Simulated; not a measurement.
# Stack of 1T-CdCl2 under Al2STe, shifted by two thirds of the diagonal in a perpendicular field, part 3 of 3

What dipole does a perpendicular field induce in the stack of 1T-CdCl2 under Al2STe, shifted by two thirds of the diagonal, and does the gap follow? A positive field points along +c.

Plane-wave DFT, PBEsol-D3(BJ), built-in PAW.

So far, gap along the path (eV): step 3 (single point, field 0) 0.859; step 5 (field -0.05 V/Å) 0.846; step 6 (field 0.1 V/Å) 0.834; step 7 (field 0.2 V/Å) 0.733; step 8 (field 0.3 V/Å) 0.631.

### 9. Response, atoms held

This step: plane-wave DFT, PBEsol-D3(BJ), built-in PAW; response to a field along the normal, atoms held.

The dipoles give the slope, and the difference of two potentials shows where the field is screened.

Numbers from this step:

```yaml
equivalent_conductor_thickness_p_eps_0ae: 10.93 Å
distance_between_the_outer_atoms: 10.89 Å
```

The dipole of the cell by applied field:

| applied field (V/Å) | dipole of the cell (e·Å) |
| --- | --- |
| -0.050 | -0.0500 |
| 0.000 | -0.0129 |
| 0.050 | 0.0243 |
| 0.100 | 0.0614 |
| 0.200 | 0.136 |
| 0.300 | 0.211 |

Local field over the applied field, running mean. From the potentials at -0.05 and 0.05 V/Å; running mean over 2.5 Å. The local field over applied field by z:

| z (Å) | local field over applied field |
| --- | --- |
| 4.5 | 1.000 |
| 5.0 | 0.999 |
| 5.5 | 0.996 |
| 6.0 | 0.985 |
| 6.5 | 0.955 |
| 7.0 | 0.877 |
| 7.5 | 0.745 |
| 8.0 | 0.584 |
| 8.5 | 0.424 |
| 9.0 | 0.294 |
| 9.5 | 0.216 |
| 10.0 | 0.185 |
| 10.5 | 0.177 |
| 11.0 | 0.184 |
| 11.5 | 0.209 |
| 12.0 | 0.261 |
| 12.5 | 0.318 |
| 13.0 | 0.343 |
| 13.5 | 0.328 |
| 14.0 | 0.269 |
| 14.5 | 0.171 |
| 15.0 | 0.0830 |
| 15.5 | 0.0535 |
| 16.0 | 0.0610 |
| 16.5 | 0.0768 |
| 17.0 | 0.106 |
| 17.5 | 0.138 |
| 18.0 | 0.135 |
| 18.5 | 0.119 |
| 19.0 | 0.121 |
| 19.5 | 0.148 |
| 20.0 | 0.224 |
| 20.5 | 0.362 |
| 21.0 | 0.535 |
| 21.5 | 0.707 |
| 22.0 | 0.851 |
| 22.5 | 0.938 |
| 23.0 | 0.977 |
| 23.5 | 0.992 |
| 24.0 | 0.997 |
| 24.5 | 0.999 |

Electrons, planar mean, per unit field. Induced electron density against z:

| z (Å) | induced electron density (e/Å³ per V/Å) |
| --- | --- |
| 4.5 | 1.1e-6 |
| 5.0 | 4.2e-6 |
| 5.5 | 1.6e-5 |
| 6.0 | 5.7e-5 |
| 6.5 | 1.9e-4 |
| 7.0 | 6.3e-4 |
| 7.5 | 0.00174 |
| 8.0 | 0.00333 |
| 8.5 | 0.00257 |
| 9.0 | 8.6e-4 |
| 9.5 | -1.3e-4 |
| 10.0 | -7.1e-4 |
| 10.5 | 1.5e-4 |
| 11.0 | 7.1e-4 |
| 11.5 | 2.0e-5 |
| 12.0 | -9.4e-4 |
| 12.5 | -0.00221 |
| 13.0 | -0.00109 |
| 13.5 | 0.00152 |
| 14.0 | 0.00252 |
| 14.5 | 0.00115 |
| 15.0 | 6.5e-4 |
| 15.5 | 1.9e-4 |
| 16.0 | -0.00103 |
| 16.5 | -1.0e-3 |
| 17.0 | 5.1e-4 |
| 17.5 | 2.3e-4 |
| 18.0 | -8.9e-4 |
| 18.5 | 8.1e-5 |
| 19.0 | 0.00126 |
| 19.5 | -2.2e-4 |
| 20.0 | -8.8e-4 |
| 20.5 | -0.00276 |
| 21.0 | -0.00339 |
| 21.5 | -0.00195 |
| 22.0 | -8.0e-4 |
| 22.5 | -2.9e-4 |
| 23.0 | -1.0e-4 |
| 23.5 | -3.3e-5 |
| 24.0 | -1.1e-5 |
| 24.5 | -3.4e-6 |

The smaller of the gaps on the path and on the k-mesh, counted as 0 under 0.03 eV. Gap against applied field:

| applied field (V/Å) | gap (eV) |
| --- | --- |
| -0.050 | 0.846 |
| 0.000 | 0.859 |
| 0.050 | 0.872 |
| 0.100 | 0.834 |
| 0.200 | 0.733 |
| 0.300 | 0.631 |

By hand: between -0.05 and 0.05 V/Å the dipole changes by 0.07429 e·Å, a slope of 0.7429 e·Å²/V. A perfect conductor of thickness t has p = ε₀AEt, so t = 180.95 × 0.7429 / 12.301 = 10.93 Å (e/ε₀ = 180.95 V·Å, A in Å²).

The induced dipole is that of a conductor 10.93 Å thick.

### 10. A changed input

This step: plane-wave DFT, PBEsol-D3(BJ), built-in PAW.

An input spoilt on purpose, to show how the run answers: it repeats the earlier run at 0.05 V/Å with efield.amplitude from 0.05 to 5.0, and scf.max_iter set to 80.

Input file input.yaml:

```yaml
crystal:
  lattice:
    - [3.7687625275, 0.0, 0.0]
    - [-1.8843812638, 3.2638440897, 0.0]
    - [0.0, 0.0, 28.8881101139]
  atoms:
    - { symbol: Cl, position: [0.6666666667, 0.3333333333, 0.3115468601] }
    - { symbol: Cd, position: [0.0, 0.0, 0.3617244068] }
    - { symbol: Cl, position: [0.3333333333, 0.6666666667, 0.4115955769] }
    - { symbol: Te, position: [0.0, 0.0, 0.5181189756] }
    - { symbol: Al, position: [0.6666666667, 0.3333333333, 0.5669788135] }
    - { symbol: Al, position: [0.6666666667, 0.3333333333, 0.6553668794] }
    - { symbol: S, position: [0.0, 0.0, 0.6884531399] }
kpoints:
  mp_grid: { grid: [12, 12, 1] }
  band_path:
    path: [[0, 0, 0], [0.5, 0, 0], [0.33333333, 0.33333333, 0], [0, 0, 0]]
    npoints: 16
hamiltonian:
  xc: pbesol
  dispersion: d3bj
scf:
  occupations: { method: fermi_dirac, width: 0.05 }
  convergence: { dr2_threshold: 1.0e-10 }
  max_iter: 80
efield:
  axis: 3
  dipole_correction: true
  ramp_position: 0.97
  ramp_width: 0.06
  amplitude: 5.0
output:
  write_potential: true
  write_density: true
  volumetric_format: npy
```

Started as:

```sh
$ dft run input.yaml --threads 4 --pin off --max-ram 6144MiB --backend cpu --events-out ev --progress --plain --runs-dir out
```

Numbers of over 12 decimals in the logs are rounded to 6 here.

Log:

```text
[...]
Crystal: 7 atoms, lattice volume = 355.343 Å³
Basis set: ecut = 420 eV, 6997 PW (Γ)
Bands: 38, of which v1, the nominal top of the filled ones, is band 31 counted from 1 (30 counted from 0)
Symmetry: 6 space group operations
[...]
k-points: 19 of 144 (time reversal used)
[...]
SCF iter   1: F=—  HF=-19160.587195 eV  |F-HF|=—  |Δ(HF+E_count)|=         —  Δρ=2.28e-2  dr2=9.65e0  ethr=3.10e-3  p=4.697 e·Å  D=2.39e0 V/Å  ΔV_dip=-69.10 eV  dr2_dipole=4.12e0  V_vac-E_F(+/−)=40.36/2.33 eV  ⟨swp⟩=18.5  Hψ=6271  notcnv=0  defer=3
[...]
SCF iter  23: F=-19158.249538 eV  HF=-19158.249538 eV  |F-HF|=4.37e-11  |Δ(HF+E_count)|=  4.00e-11  Δρ=5.92e-8  dr2=2.88e-11  ethr=1.00e-12  p=4.374 e·Å  D=2.23e0 V/Å  ΔV_dip=-64.35 eV  dr2_dipole=6.34e-13  V_vac-E_F(+/−)=40.30/-2.01 eV  ⟨swp⟩=25.0  Hψ=4604  notcnv=0
WARN: efield: at this solve's end the planar-averaged density reaches 8.92e-3 e/Å³ inside the ramp window [0.9354, 0.2175] (bound 1e-5 e/Å³); the window's nearer edge stands 2.72 Å from this solve's nearest atom along the axis. Its free energy, forces, stress, dipole, levels and responses can be off, and this figure does not tell by how much. The cell may have no vacuum along `efield.axis`. A short vacuum, a low `basis.ecutwfc` or `basis.ecutrho_ratio` and negative occupations (`scf.occupations.method`) can put density there. See the manual's quickstart, § The vacuum guard
SCF 1 converged in 23 iterations: F = -19158.249538 eV  dr2 = 2.88e-11
[...]
SCF converged after 23 iterations
Free energy (F): -19158.249538 eV
[...]
Internal energy: -19158.225889 eV  (E = F + TS)
E sigma→0 (E₀):  -19158.237713 eV
Entropy (-TS):   -0.023649 eV (-3.378 meV/atom)
Fermi energy:    -0.677074 eV
Dipole field:    D = 2.227451 V/Å  (p = 4.374151 e·Å, saw-weighted, corrected)
Work function:   not extracted (applied field tilts the vacuum); planar V_es + V_field profile in the machine report
[...]
Vacuum region:   at the solve's end the planar-averaged density reaches 8.92e-3 e/Å³ inside the ramp window [0.9354, 0.2175] (bound 1e-5 e/Å³)
[...]
--- Band table (eV; the first three rows and the last of 19) ---
  k-point 0: bands = [... 27 lower, -2.0134, -1.5397, -0.7516, -0.5806, -0.5806, 0.0889, 1.4140, 2.3957, ... 3 higher]
  k-point 1: bands = [... 27 lower, -2.0861, -1.4268, -1.2108, -0.7416, -0.6814, 0.1812, 1.6748, 2.7037, ... 3 higher]
  k-point 2: bands = [... 27 lower, -2.5024, -2.2709, -1.1180, -0.9615, -0.6388, 0.3741, 2.2632, 2.6460, ... 3 higher]
  k-point 18: bands = [... 27 lower, -4.3405, -2.9503, -1.9390, -1.8894, 0.6794, 0.9261, 2.6539, 2.6737, ... 3 higher]
```

The job ended after 29 s (4 threads of Arm Neoverse V1, shared host; peak memory 0.82 GiB; 1.9 min of CPU time).

| quantity | this run | earlier run | difference |
| --- | --- | --- | --- |
| dipole along the normal (e·Å) | 4.374 | 0.02425 | 4.3 |

The applied field differs between the two, so the dipoles differ in any case.

In so strong a field the program warns of density in the ramp of the sawtooth; these numbers are not the system's.

### 11. Varying the input

An input spoilt on purpose, to show how the run answers: it repeats the earlier run at 0.05 V/Å with efield.ramp_width from 0.06 to 0.9, and scf.max_iter set to 80.

input.yaml, as its differences from that of step 10:

```diff
@@ -29,4 +29,4 @@
   ramp_position: 0.97
-  ramp_width: 0.06
-  amplitude: 5.0
+  ramp_width: 0.9
+  amplitude: 0.05
 output:
```

Log:

```text
Engine: dft, aarch64-unknown-linux-gnu
Pseudopotentials: kind: paw
Pseudopotential: Cl, paw, valence charge 7, recommended cutoff 420 eV (normal), Cl.paw
Pseudopotential: Cd, paw, valence charge 20, recommended cutoff 420 eV (normal), Cd.paw
Pseudopotential: Te, paw, valence charge 16, recommended cutoff 420 eV (normal), Te.paw
Pseudopotential: Al, paw, valence charge 3, recommended cutoff 420 eV (normal), Al.paw
Pseudopotential: S, paw, valence charge 6, recommended cutoff 420 eV (normal), S.paw
Functional definition: PBEsol
  exchange = pbesol_x
  correlation = pbesol_c
Crystal: 7 atoms, lattice volume = 355.343 Å³
Basis set: ecut = 420 eV, 6997 PW (Γ)
Bands: 38, of which v1, the nominal top of the filled ones, is band 31 counted from 1 (30 counted from 0)
Symmetry: 6 space group operations
Space group: P3m1 (ITA 156), of the structure as read, at distance tolerance 7.1e-5 Å
k-points: 19 of 144 (time reversal used)
Non-local potential: Cl, projectors of the file, l = 0: 2, l = 1: 2, l = 2: 2
Non-local potential: Cd, projectors of the file, l = 0: 3, l = 1: 2, l = 2: 2, l = 3: 1
Non-local potential: Te, projectors of the file, l = 0: 2, l = 1: 2, l = 2: 2, l = 3: 2
Non-local potential: Al, projectors of the file, l = 0: 2, l = 1: 2, l = 2: 1
Non-local potential: S, projectors of the file, l = 0: 2, l = 1: 2, l = 2: 2
PAW form: soft (Blöchl's): semilocal exchange-correlation on the pseudo side does not see the compensation charge
PAW frozen core: Cl, regenerated for the run's functional, and the local potential with it (the file was generated under x = pbe(κ = 0.804, μ = 0.219515), c = pbe(β = 0.066725))
PAW frozen core: Cd, regenerated for the run's functional, and the local potential with it (the file was generated under x = pbe(κ = 0.804, μ = 0.219515), c = pbe(β = 0.066725))
PAW frozen core: Te, regenerated for the run's functional, and the local potential with it (the file was generated under x = pbe(κ = 0.804, μ = 0.219515), c = pbe(β = 0.066725))
PAW frozen core: Al, regenerated for the run's functional, and the local potential with it (the file was generated under x = pbe(κ = 0.804, μ = 0.219515), c = pbe(β = 0.066725))
PAW frozen core: S, regenerated for the run's functional, and the local potential with it (the file was generated under x = pbe(κ = 0.804, μ = 0.219515), c = pbe(β = 0.066725))
PAW one-centre angular grid: Cl, 110 points (default); XC on 64 Gauss nodes
PAW one-centre angular grid: Cd, 590 points (default); XC on 64 Gauss nodes
PAW one-centre angular grid: Te, 590 points (default); XC on 64 Gauss nodes
PAW one-centre angular grid: Al, 110 points (default); XC on 64 Gauss nodes
PAW one-centre angular grid: S, 110 points (default); XC on 64 Gauss nodes
Initial density: superposition of atomic densities (neutral atoms: chi_scale 0, normalization atom, screened), built separately for each of the 2 bonded fragments (scf.initial_density.interfragment_charge_transfer: auto; true builds it for the cell as a whole; a typed value also counts as a typed key of the start: scf.initial_density.chi_scale says what that changes, if anything)
Initial wavefunctions: pseudopotential atomic-orbital guess
Functional: x = pbesol(κ = 0.804, μ = 0.123457), c = pbesol(β = 0.046)
Error: efield: ion 0 (Cl) at fractional coordinate 0.3115 along the field axis lies inside the sawtooth ramp with 2 of the planes that the density is read on at each end, [0.9600, 0.8800] — the ramp must sit in vacuum (an ion there feels the fictitious reversed slope); set or move the ramp (efield.ramp_position / ramp_width) or move the geometry
```

Elapsed: 0.42 s, on 4 threads; peak memory 0.41 GiB.

The program refused the input before any cycle.

The program's message: “Error: efield: ion 0 (Cl) at fractional coordinate 0.3115 along the field axis lies inside the sawtooth ramp with 2 of the planes that the density is read on at each end, [0.9600, 0.8800] — the ramp m …”

The fault put into the input: a ramp so wide that it reaches the atoms.

### 12. Summary of results

- gap without field: 0.859 eV
- ionisation energy, upper face: 4.91 eV
- electron affinity, upper face: 4.05 eV
- step between the vacuum levels: 0.190 eV
- equivalent conductor thickness, atoms held: 10.9 Å

In words: The induced dipole equals that of a perfect conductor 10.93 Å thick, while the outer atoms lie 10.89 Å apart; an out-of-plane ε follows only once a thickness t is chosen, by 1 − 1/ε = 10.93 Å / t. The two faces differ: the vacuum level above lies 0.19 eV higher than the one below. The gap goes from 0.86 eV to 0.63 eV at 0.3 V/Å. Semilocal functionals give gaps that are too small, and excitons are not included. Spin-orbit coupling is left out, which matters for the bands of elements this heavy. With this functional, D3(BJ) tends to leave the relaxed cell short of measured lattice constants, by some per cent.

[Logs are printed without paths, hosts, clocks, repeated set-up lines and the standing remarks that a program may print on its own settings, such as how far it seeks lower states.]

[Hosts, paths, dates, database ids (printed as entryN), source tags and the programs' standing remarks are cut or masked in the printed files.]

[Maps of the electrostatic potential energy from the program leave out the sawtooth potential of an applied field or a dipole correction, so their vacuum need not be flat; planar profiles and work functions include it.]
